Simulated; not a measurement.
# How the conductance of TaC/SiC/TaC changes with thickness, part 2 of 3

Aim: the conductance of TaC/SiC/TaC junctions as the barrier thickens. Both electrodes are TaC rock salt(111); the barrier is SiC zinc blende(111) (whole bilayers). In the first transport cell, after relaxation, the nearest pair of electrode and barrier is C–C at 3.03 Å, at a slant, too long for a bond, at the lower face and C–Si at 1.86 Å, along the normal, at the upper one. A gap without bonds adds to the barrier. All share a net of side 3.168 Å, which strains the lower electrode by +0.0 % and the barrier by +2.3 %, against typed lattice constants near PBE's. The first steps treat the bulk electrodes alone.

PBE DFT, plane waves, PAW files (the session's first sound run).

So far, transmission at the Fermi level (a spin, zone mean): step 4 (transmission over a wide range of energy) 0.127. Also channels of the lower lead: step 4 1.21.

**5. Conductance on a fine mesh, atomic planes in the barrier 4, gap between the electrodes 7.21 Å**

System of this step: TaC/SiC/TaC. The cell holds 34 atoms: 18 C, 14 Ta and 2 Si. Cell: a = 3.168 Å, b = 3.168 Å, c = 56.898 Å, α = 90.0°, β = 90.0°, γ = 120.0°. Regions: left electrode, 15 atoms (8 C and 7 Ta); barrier, 4 atoms (2 C and 2 Si); right electrode, 15 atoms (8 C and 7 Ta). Vacuum lies along c.

The conductance needs T(E) within ten thermal energies of the Fermi level, on steps under 1.5 kT, and a finer mesh (30×30), since the current can rest on few wavevectors.

Contents of input.yaml:

```yaml
crystal:
  lattice:
    - [3.168, 0.0, 0.0]
    - [-1.584, 2.7435684792, 0.0]
    - [0.0, 0.0, 56.898184407]
  atoms:
    - { symbol: C, position: [0.66666667, 0.33333333, 0.1230267727] }
    - { symbol: Ta, position: [0.0, 0.0, 0.1457172171] }
    - { symbol: C, position: [0.33333333, 0.66666667, 0.1684076616] }
    - { symbol: Ta, position: [0.66666667, 0.33333333, 0.191098106] }
    - { symbol: C, position: [0.0, 0.0, 0.2137885505] }
    - { symbol: Ta, position: [0.33333333, 0.66666667, 0.2364789949] }
    - { symbol: C, position: [0.66666667, 0.33333333, 0.2591694394] }
    - { symbol: Ta, position: [0.0, 0.0, 0.2818598838] }
[... 22 atom lines left out ...]
    - { symbol: Ta, position: [0.0, 0.0, 0.808901894] }
    - { symbol: C, position: [0.33333333, 0.66666667, 0.8315923384] }
    - { symbol: Ta, position: [0.66666667, 0.33333333, 0.8542827829] }
    - { symbol: C, position: [0.0, 0.0, 0.8769732273] }
kpoints:
  mp_grid: { grid: [12, 12, 1] }
scf:
  occupations: { method: fermi_dirac, width: 0.1 }
  max_iter: 150
hamiltonian:
  xc: pbe
output:
  transmission:
    kmesh: [30, 30]
    e_range: [-0.26, 0.27]
    de: 0.0375
    leads: [[6, 8], [26, 28]]
```

Run with:

```console
$ dft run input.yaml --threads 4 --pin off --max-ram 12288MiB --backend cpu --events-out ev --progress --plain --runs-dir out
```

Elapsed: 2.5 min, on 4 threads of Arm Neoverse V2, shared host; peak memory 2.4 GiB; 9.2 min of CPU time.

This step gave:

```yaml
free_energy: -144845.1571 eV
fermi_energy: 11.73 eV
transmission_at_the_fermi_level_a_spin_zone_mean: 0.3967
channels_of_the_lower_lead: 1.26
channels_of_the_upper_lead: 1.26
potential_step_in_the_lower_lead: 80.3 meV
ballistic_conductance_of_the_lower_lead: 1.12e15 S/m²
potential_step_in_the_upper_lead: 19.4 meV
ballistic_conductance_of_the_upper_lead: 1.11e15 S/m²
junction_conductance: 3.48e14 S/m²
error_estimates_by_source_in_the_log_s_order: 0.1, 0, 2.6, 28.9, 2 %
resistance_area_product_beyond_the_leads: 0.001976 Ω um²
```

One spin. Table of transmission, zone mean by energy, zero at the Fermi level:

```csv
energy (eV),"transmission, zone mean"
-0.260,0.274
-0.223,0.287
-0.185,0.303
-0.147,0.317
-0.110,0.333
-0.072,0.358
-0.035,0.379
0.003,0.397
0.040,0.406
0.077,0.412
0.115,0.417
0.152,0.421
0.190,0.417
0.228,0.415
0.265,0.414
```

One spin. Open channels, zone mean against energy, zero at the Fermi level:

```csv
energy (eV),lower lead,upper lead
-0.260,1.18,1.18
-0.223,1.21,1.19
-0.185,1.24,1.23
-0.147,1.23,1.24
-0.110,1.21,1.21
-0.072,1.23,1.23
-0.035,1.23,1.22
0.003,1.26,1.26
0.040,1.27,1.27
0.077,1.29,1.28
0.115,1.31,1.31
0.152,1.36,1.33
0.190,1.34,1.36
0.228,1.34,1.34
0.265,1.35,1.37
```

Transmission over k1 and k2. At 0.0025 eV from the Fermi level.

Ten even steps from '0' (0.000) to '9' (0.932), each cell a mean:
```
666777721267776666521222321246
667778851137887776520013210014
467788863113788877642001000002
578888764000367888886323000033
246777654000024567775313300062
111234432100001334432101310022
542110000111112110000113541002
477520000024555320000035873212
568874100026666763000046886555
667887520027588866410046887766
666788642115688987741135788766
666778864011567888562103578876
666678864000146766672000257886
432347863000003566652000013687
520014632100001121111100001235
231002311122232210000122322111
125101421246665431000044566642
534000042468888765200046788887
420000010135788887621136888887
531001120002577778862126987776
663112442112566677785113887766
666535411444566666656411565666
```
Columns: k1 (b1) from -0.5 to 0.467; rows upwards: k2 (b2) from -0.5 to 0.467.

G = 3.5e14 S/m² (1/G = 0.00287 Ω µm²). The largest error estimate is 29 %, from the leads' potential steps. In the worse lead the potential repeats within 80 meV, which the program flags as too much for a lead, so G carries that doubt. By hand, Landauer's formula with T at one energy: G = (e²/h) ΣT / A = 3.874e-5 S × 0.793 / 8.692 Å² = 3.5e14 S/m², with T summed over both spins. The printed value averages T over the Fermi window and is 0.98 times this.

**6. Conductance, 36 atoms**

System of this step: TaC/SiC/TaC. The cell holds 36 atoms: 19 C, 14 Ta and 3 Si. Cell: a = 3.168 Å, b = 3.168 Å, c = 59.398 Å, α = 90.0°, β = 90.0°, γ = 120.0°. Regions: left electrode, 15 atoms (8 C and 7 Ta); barrier, 6 atoms (3 C and 3 Si); right electrode, 15 atoms (8 C and 7 Ta). Vacuum lies along c.

Barrier layers are added or taken out in the middle, and the relaxed faces stay.

Contents of input.yaml:

```yaml
crystal:
  lattice:
    - [3.168, 0.0, 0.0]
    - [-1.584, 2.7435684792, 0.0]
    - [0.0, 0.0, 59.3984300165]
  atoms:
    - { symbol: C, position: [0.66666667, 0.33333333, 0.1178482327] }
    - { symbol: Ta, position: [0.0, 0.0, 0.139583573] }
    - { symbol: C, position: [0.33333333, 0.66666667, 0.1613189134] }
    - { symbol: Ta, position: [0.66666667, 0.33333333, 0.1830542537] }
    - { symbol: C, position: [0.0, 0.0, 0.204789594] }
    - { symbol: Ta, position: [0.33333333, 0.66666667, 0.2265249344] }
    - { symbol: C, position: [0.66666667, 0.33333333, 0.2482602747] }
    - { symbol: Ta, position: [0.0, 0.0, 0.2699956151] }
[... 24 atom lines left out ...]
    - { symbol: Ta, position: [0.33333333, 0.66666667, 0.8169457463] }
    - { symbol: C, position: [0.66666667, 0.33333333, 0.8386810866] }
    - { symbol: Ta, position: [0.0, 0.0, 0.860416427] }
    - { symbol: C, position: [0.33333333, 0.66666667, 0.8821517673] }
kpoints:
  mp_grid: { grid: [12, 12, 1] }
scf:
  occupations: { method: fermi_dirac, width: 0.1 }
  max_iter: 150
hamiltonian:
  xc: pbe
output:
  transmission:
    kmesh: [30, 30]
    e_range: [-0.26, 0.27]
    de: 0.0375
    leads: [[6, 8], [28, 30]]
```

Run time: 2.7 min. Hardware: 4 threads; peak memory 2.6 GiB; 10 min of CPU time.

This step gave:

| Item | Value |
| --- | --- |
| free energy | -145732.2858 eV |
| Fermi energy | 11.63 eV |
| transmission at the Fermi level (a spin, zone mean) | 0.1269 |
| potential step in the lower lead | 80.6 meV |
| potential step in the upper lead | 82.1 meV |
| ballistic conductance of the upper lead | 1.12e15 S/m² |
| junction conductance | 1.13e14 S/m² |
| error estimates by source, in the log's order | 0.1, 0, 3.7, 65.1, 1.1 % |
| resistance-area product beyond the leads | 0.007983 Ω um² |

One spin. Table of transmission, zone mean by energy, zero at the Fermi level:

```csv
energy (eV),"transmission, zone mean"
-0.260,0.111
-0.223,0.108
-0.185,0.106
-0.147,0.112
-0.110,0.115
-0.072,0.122
-0.035,0.124
0.003,0.127
0.040,0.129
0.077,0.132
0.115,0.133
0.152,0.134
0.190,0.134
0.228,0.139
0.265,0.150
```

One spin. The open channels, zone mean by energy, zero at the Fermi level:

```csv
energy (eV),lower lead,upper lead
-0.260,1.18,1.18
-0.223,1.21,1.2
-0.185,1.24,1.23
-0.147,1.23,1.23
-0.110,1.21,1.21
-0.072,1.23,1.23
-0.035,1.23,1.22
0.003,1.26,1.26
0.040,1.27,1.27
0.077,1.29,1.28
0.115,1.31,1.31
0.152,1.36,1.35
0.190,1.34,1.35
0.228,1.34,1.34
0.265,1.35,1.37
```

Transmission over k1 and k2. At 0.0025 eV from the Fermi level.

Ten even steps from '0' (0.000) to '9' (0.987), each cell a mean:
```
222211000000122222100012100012
122221100000122222100000000001
012222210000122222100000000000
001223320000013322100000000000
100112321000001222100012000002
100000111000000111000001100001
000000000000000000000000000000
000000000000000000000000000000
111111000001366420000001111111
222222100001599973000012322222
222223310000499898200012322222
222222321000048999510001232222
121111211000003677410000012111
000000000000000121100000000000
000000000000000000000000000000
100000110000000000000000000000
120000021000122210000012221000
000000000000123321000012332110
000000000000122222100001222211
100000000000122222100000122222
221000010000122222100000011222
222100021000122222100011001122
```
Columns: k1 (b1) from -0.5 to 0.467; rows upwards: k2 (b2) from -0.5 to 0.467.

G = 1.1e14 S/m² (1/G = 0.00888 Ω µm²), 0.32 times the step before of this kind. The largest error estimate is 65 %, from the leads' potential steps. In the worse lead the potential repeats within 82 meV, which the program flags as too much for a lead, so G carries that doubt.

**7. Conductance on a fine mesh, atomic planes in the barrier 8, gap between the electrodes 12.21 Å**

System of this step: TaC/SiC/TaC. The cell holds 38 atoms: 20 C, 14 Ta and 4 Si. Cell: a = 3.168 Å, b = 3.168 Å, c = 61.899 Å, α = 90.0°, β = 90.0°, γ = 120.0°. Regions: left electrode, 15 atoms (8 C and 7 Ta); barrier, 8 atoms (4 C and 4 Si); right electrode, 15 atoms (8 C and 7 Ta). Vacuum lies along c.

Contents of input.yaml:

```yaml
crystal:
  lattice:
    - [3.168, 0.0, 0.0]
    - [-1.584, 2.7435684792, 0.0]
    - [0.0, 0.0, 61.898675626]
  atoms:
    - { symbol: C, position: [0.66666667, 0.33333333, 0.1130880415] }
    - { symbol: Ta, position: [0.0, 0.0, 0.133945436] }
    - { symbol: C, position: [0.33333333, 0.66666667, 0.1548028304] }
    - { symbol: Ta, position: [0.66666667, 0.33333333, 0.1756602248] }
    - { symbol: C, position: [0.0, 0.0, 0.1965176193] }
    - { symbol: Ta, position: [0.33333333, 0.66666667, 0.2173750137] }
    - { symbol: C, position: [0.66666667, 0.33333333, 0.2382324081] }
    - { symbol: Ta, position: [0.0, 0.0, 0.2590898026] }
[... 26 atom lines left out ...]
    - { symbol: Ta, position: [0.66666667, 0.33333333, 0.8243397752] }
    - { symbol: C, position: [0.0, 0.0, 0.8451971696] }
    - { symbol: Ta, position: [0.33333333, 0.66666667, 0.866054564] }
    - { symbol: C, position: [0.66666667, 0.33333333, 0.8869119585] }
kpoints:
  mp_grid: { grid: [12, 12, 1] }
scf:
  occupations: { method: fermi_dirac, width: 0.1 }
  max_iter: 150
hamiltonian:
  xc: pbe
output:
  transmission:
    kmesh: [30, 30]
    e_range: [-0.26, 0.27]
    de: 0.0375
    leads: [[6, 8], [30, 32]]
```

The job ended after 2.9 min (4 threads; peak memory 2.8 GiB; 11 min of CPU time).

One spin. Transmission, zone mean against energy, zero at the Fermi level:

```csv
energy (eV),"transmission, zone mean"
-0.260,0.0324
-0.223,0.0349
-0.185,0.0388
-0.147,0.0430
-0.110,0.0417
-0.072,0.0426
-0.035,0.0432
0.003,0.0436
0.040,0.0443
0.077,0.0454
0.115,0.0475
0.152,0.0471
0.190,0.0468
0.228,0.0492
0.265,0.0548
```

G = 3.9e13 S/m² (1/G = 0.0256 Ω µm²), 0.35 times the step before of this kind. The largest error estimate is 79 %, from the leads' potential steps. In the worse lead the potential repeats within 82 meV, which the program flags as too much for a lead, so G carries that doubt.

**8. Conductance, atomic planes in the barrier 12, gap between the electrodes 17.21 Å**

System of this step: TaC/SiC/TaC. The cell holds 42 atoms: 22 C, 14 Ta and 6 Si. Its edges and angles: a = 3.168 Å, b = 3.168 Å, c = 66.899 Å, α = 90.0°, β = 90.0°, γ = 120.0°. Regions: left electrode, 15 atoms (8 C and 7 Ta); barrier, 12 atoms (6 C and 6 Si); right electrode, 15 atoms (8 C and 7 Ta). Vacuum lies along c.

Contents of input.yaml:

```yaml
crystal:
  lattice:
    - [3.168, 0.0, 0.0]
    - [-1.584, 2.7435684792, 0.0]
    - [0.0, 0.0, 66.8991668449]
  atoms:
    - { symbol: C, position: [0.66666667, 0.33333333, 0.1046350849] }
    - { symbol: Ta, position: [0.0, 0.0, 0.1239334581] }
    - { symbol: C, position: [0.33333333, 0.66666667, 0.1432318314] }
    - { symbol: Ta, position: [0.66666667, 0.33333333, 0.1625302046] }
    - { symbol: C, position: [0.0, 0.0, 0.1818285779] }
    - { symbol: Ta, position: [0.33333333, 0.66666667, 0.2011269512] }
    - { symbol: C, position: [0.66666667, 0.33333333, 0.2204253244] }
    - { symbol: Ta, position: [0.0, 0.0, 0.2397236977] }
[... 30 atom lines left out ...]
    - { symbol: Ta, position: [0.33333333, 0.66666667, 0.8374697954] }
    - { symbol: C, position: [0.66666667, 0.33333333, 0.8567681686] }
    - { symbol: Ta, position: [0.0, 0.0, 0.8760665419] }
    - { symbol: C, position: [0.33333333, 0.66666667, 0.8953649151] }
kpoints:
  mp_grid: { grid: [12, 12, 1] }
scf:
  occupations: { method: fermi_dirac, width: 0.1 }
  max_iter: 150
hamiltonian:
  xc: pbe
output:
  transmission:
    kmesh: [30, 30]
    e_range: [-0.26, 0.27]
    de: 0.0375
    leads: [[6, 8], [34, 36]]
```

Wall time 3.5 min (4 threads); peak memory 3.1 GiB; 13 min of CPU time.

One spin. Transmission, zone mean against energy, zero at the Fermi level:

```csv
energy (eV),"transmission, zone mean"
-0.260,0.00294
-0.223,0.00304
-0.185,0.00316
-0.147,0.00330
-0.110,0.00383
-0.072,0.00467
-0.035,0.00552
0.003,0.00613
0.040,0.00625
0.077,0.00625
0.115,0.00670
0.152,0.00638
0.190,0.00585
0.228,0.00572
0.265,0.00599
```

G = 5.2e12 S/m² (1/G = 0.192 Ω µm²), 0.13 times the step before of this kind. The largest error estimate is 89 %, from the leads' potential steps. In the worse lead the potential repeats within 82 meV, which the program flags as too much for a lead, so G carries that doubt.

**9. Conductance on a fine mesh, atomic planes in the barrier 14, gap between the electrodes 19.71 Å**

System of this step: TaC/SiC/TaC. The cell holds 44 atoms: 23 C, 14 Ta and 7 Si. Its edges and angles: a = 3.168 Å, b = 3.168 Å, c = 69.399 Å, α = 90.0°, β = 90.0°, γ = 120.0°. Regions: left electrode, 15 atoms (8 C and 7 Ta); barrier, 14 atoms (7 C and 7 Si); right electrode, 15 atoms (8 C and 7 Ta). Vacuum lies along c.

Contents of input.yaml:

```yaml
crystal:
  lattice:
    - [3.168, 0.0, 0.0]
    - [-1.584, 2.7435684792, 0.0]
    - [0.0, 0.0, 69.3994124544]
  atoms:
    - { symbol: C, position: [0.66666667, 0.33333333, 0.1008654072] }
    - { symbol: Ta, position: [0.0, 0.0, 0.11946852] }
    - { symbol: C, position: [0.33333333, 0.66666667, 0.1380716327] }
    - { symbol: Ta, position: [0.66666667, 0.33333333, 0.1566747454] }
    - { symbol: C, position: [0.0, 0.0, 0.1752778581] }
    - { symbol: Ta, position: [0.33333333, 0.66666667, 0.1938809708] }
    - { symbol: C, position: [0.66666667, 0.33333333, 0.2124840836] }
    - { symbol: Ta, position: [0.0, 0.0, 0.2310871963] }
[... 32 atom lines left out ...]
    - { symbol: Ta, position: [0.66666667, 0.33333333, 0.8433252546] }
    - { symbol: C, position: [0.0, 0.0, 0.8619283673] }
    - { symbol: Ta, position: [0.33333333, 0.66666667, 0.88053148] }
    - { symbol: C, position: [0.66666667, 0.33333333, 0.8991345928] }
kpoints:
  mp_grid: { grid: [12, 12, 1] }
scf:
  occupations: { method: fermi_dirac, width: 0.1 }
  max_iter: 150
hamiltonian:
  xc: pbe
output:
  transmission:
    kmesh: [30, 30]
    e_range: [-0.26, 0.27]
    de: 0.0375
    leads: [[6, 8], [36, 38]]
```

Wall time 3.8 min (4 threads); peak memory 3.3 GiB; 14 min of CPU time.

One spin. Transmission, zone mean against energy, zero at the Fermi level:

```csv
energy (eV),"transmission, zone mean"
-0.260,0.00107
-0.223,0.00114
-0.185,0.00122
-0.147,0.00133
-0.110,0.00156
-0.072,0.00195
-0.035,0.00235
0.003,0.00261
0.040,0.00257
0.077,0.00244
0.115,0.00251
0.152,0.00229
0.190,0.00199
0.228,0.00186
0.265,0.00184
```

G = 2.2e12 S/m² (1/G = 0.459 Ω µm²), 0.42 times the step before of this kind. The largest error estimate is 56 %, from the leads' potential steps. In the worse lead the potential repeats within 80 meV, which the program flags as too much for a lead, so G carries that doubt.

**10. Conductance on a fine mesh, atomic planes in the barrier 16, gap between the electrodes 22.21 Å**

System of this step: TaC/SiC/TaC. The cell holds 46 atoms: 24 C, 14 Ta and 8 Si. Cell: a = 3.168 Å, b = 3.168 Å, c = 71.900 Å, α = 90.0°, β = 90.0°, γ = 120.0°. Regions: left electrode, 15 atoms (8 C and 7 Ta); barrier, 16 atoms (8 C and 8 Si); right electrode, 15 atoms (8 C and 7 Ta). Vacuum lies along c.

Contents of input.yaml:

```yaml
crystal:
  lattice:
    - [3.168, 0.0, 0.0]
    - [-1.584, 2.7435684792, 0.0]
    - [0.0, 0.0, 71.8996580639]
  atoms:
    - { symbol: C, position: [0.66666667, 0.33333333, 0.0973579039] }
    - { symbol: Ta, position: [0.0, 0.0, 0.1153141102] }
    - { symbol: C, position: [0.33333333, 0.66666667, 0.1332703165] }
    - { symbol: Ta, position: [0.66666667, 0.33333333, 0.1512265228] }
    - { symbol: C, position: [0.0, 0.0, 0.1691827291] }
    - { symbol: Ta, position: [0.33333333, 0.66666667, 0.1871389354] }
    - { symbol: C, position: [0.66666667, 0.33333333, 0.2050951417] }
    - { symbol: Ta, position: [0.0, 0.0, 0.2230513479] }
[... 34 atom lines left out ...]
    - { symbol: Ta, position: [0.0, 0.0, 0.8487734772] }
    - { symbol: C, position: [0.33333333, 0.66666667, 0.8667296835] }
    - { symbol: Ta, position: [0.66666667, 0.33333333, 0.8846858898] }
    - { symbol: C, position: [0.0, 0.0, 0.9026420961] }
kpoints:
  mp_grid: { grid: [12, 12, 1] }
scf:
  occupations: { method: fermi_dirac, width: 0.1 }
  max_iter: 150
hamiltonian:
  xc: pbe
output:
  transmission:
    kmesh: [30, 30]
    e_range: [-0.26, 0.27]
    de: 0.0375
    leads: [[6, 8], [38, 40]]
```

Elapsed: 4.6 min, on 4 threads; peak memory 3.5 GiB; 18 min of CPU time.

G = 9.5e11 S/m² (1/G = 1.06 Ω µm²), 0.43 times the step before of this kind. The largest error estimate is 58 %, from the mesh across the current. In the worse lead the potential repeats within 20 meV, which the program lets pass, though it still puts 16 % of error on the junction's conductance through them.

**11. Conductance on a fine mesh, atomic planes in the barrier 18, gap between the electrodes 24.71 Å**

System of this step: TaC/SiC/TaC. The cell holds 48 atoms: 25 C, 14 Ta and 9 Si. Cell: a = 3.168 Å, b = 3.168 Å, c = 74.400 Å, α = 90.0°, β = 90.0°, γ = 120.0°. Regions: left electrode, 15 atoms (8 C and 7 Ta); barrier, 18 atoms (9 C and 9 Si); right electrode, 15 atoms (8 C and 7 Ta). Vacuum lies along c.

Contents of input.yaml:

```yaml
crystal:
  lattice:
    - [3.168, 0.0, 0.0]
    - [-1.584, 2.7435684792, 0.0]
    - [0.0, 0.0, 74.3999036734]
  atoms:
    - { symbol: C, position: [0.66666667, 0.33333333, 0.0940861433] }
    - { symbol: Ta, position: [0.0, 0.0, 0.1114389224] }
    - { symbol: C, position: [0.33333333, 0.66666667, 0.1287917015] }
    - { symbol: Ta, position: [0.66666667, 0.33333333, 0.1461444806] }
    - { symbol: C, position: [0.0, 0.0, 0.1634972597] }
    - { symbol: Ta, position: [0.33333333, 0.66666667, 0.1808500388] }
    - { symbol: C, position: [0.66666667, 0.33333333, 0.1982028178] }
    - { symbol: Ta, position: [0.0, 0.0, 0.2155555969] }
[... 36 atom lines left out ...]
    - { symbol: Ta, position: [0.33333333, 0.66666667, 0.8538555194] }
    - { symbol: C, position: [0.66666667, 0.33333333, 0.8712082985] }
    - { symbol: Ta, position: [0.0, 0.0, 0.8885610776] }
    - { symbol: C, position: [0.33333333, 0.66666667, 0.9059138567] }
kpoints:
  mp_grid: { grid: [12, 12, 1] }
scf:
  occupations: { method: fermi_dirac, width: 0.1 }
  max_iter: 150
hamiltonian:
  xc: pbe
output:
  transmission:
    kmesh: [30, 30]
    e_range: [-0.26, 0.27]
    de: 0.0375
    leads: [[6, 8], [40, 42]]
```

Elapsed: 4.8 min, on 4 threads; peak memory 3.7 GiB.

One spin. The transmission, zone mean by energy, zero at the Fermi level:

```csv
energy (eV),"transmission, zone mean"
-0.260,2.6e-4
-0.223,2.6e-4
-0.185,2.7e-4
-0.147,2.7e-4
-0.110,3.2e-4
-0.072,4.0e-4
-0.035,4.8e-4
0.003,5.1e-4
0.040,4.6e-4
0.077,3.9e-4
0.115,3.7e-4
0.152,3.0e-4
0.190,2.4e-4
0.228,2.0e-4
0.265,1.8e-4
```

G = 4.2e11 S/m² (1/G = 2.40 Ω µm²), 0.44 times the step before of this kind. The largest error estimate is 64 %, from the mesh across the current. In the worse lead the potential repeats within 80 meV, which the program flags as too much for a lead, so G carries that doubt.

(Continued in part 3 of 3.)

[Logs are printed without paths, hosts, clocks, repeated set-up lines and the standing remarks that a program may print on its own settings, such as how far it seeks lower states.]

[Hosts, paths, dates, database ids (printed as entryN), source tags and the programs' standing remarks are cut or masked in the printed files.]
